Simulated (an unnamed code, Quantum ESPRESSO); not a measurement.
# 1T-SnI2, 1 layer: the gap along the path at a withheld member of a series

Method. Quantum ESPRESSO 7.5, PBE, GBRV ultrasoft. Cell and atoms are first relaxed; each strained cell is then held and the atoms relax in it. A periodic run with 15 Å of vacuum in the starting cell gives the vacuum levels, and bands follow along a path. The series steps biaxial strain.

```tsv
biaxial strain	gap along the path (eV)
-4 %	2.256
-3 %	2.205
-2 %	2.160
-1 %	2.121
0 %	2.086
1 %	2.056
2 %	2.027
4 %	1.955
```

**Question.** What is the gap along the path at 3 %?

By hand: The rows at 2 % and 4 % give a slope of (1.955 − (2.027))/(4 − (2)) = −0.036, so a straight line gives 1.991 eV. A parabola through these and the row at 1 % gives 1.993 eV.

What the calculation gave: 1.998 eV. The line misses by −0.007 and the parabola by −0.005 eV.

Caveats: Semilocal gaps are too small; the 1×1 cell can't ripple over many cells under compression as a free sheet would. No spin-orbit coupling. The relaxed reference cell is not at the least energy of this series, so the strains count from a biased zero.

Wall times in the study that this comes from, which may hold more runs than are used here (PBE, SnI2, 3 atoms), all on 4 MPI ranks of Arm Neoverse V1, shared host:

| program | run | k-mesh | cutoff | runs | wall time |
| --- | --- | --- | --- | --- | --- |
| Quantum ESPRESSO's pw.x | relaxation of atoms | 6×6×1 | 50 Ry | 9 | 22 s to 2.1 min each |
| Quantum ESPRESSO's pw.x | SCF | 6×6×1 | 40 Ry | 9 | 12 to 16 s each |
| Quantum ESPRESSO's pp.x | post-processing | – | – | 9 | 1.1 s each |
| Quantum ESPRESSO's pw.x | bands at fixed density | – | 40 Ry | 9 | 30 to 33 s each |

Each time is that of one step. Some steps read the files of earlier runs, which need not all be listed here.

[Logs are printed without paths, hosts, clocks, repeated set-up lines and the standing remarks that a program may print on its own settings, such as how far it seeks lower states.]
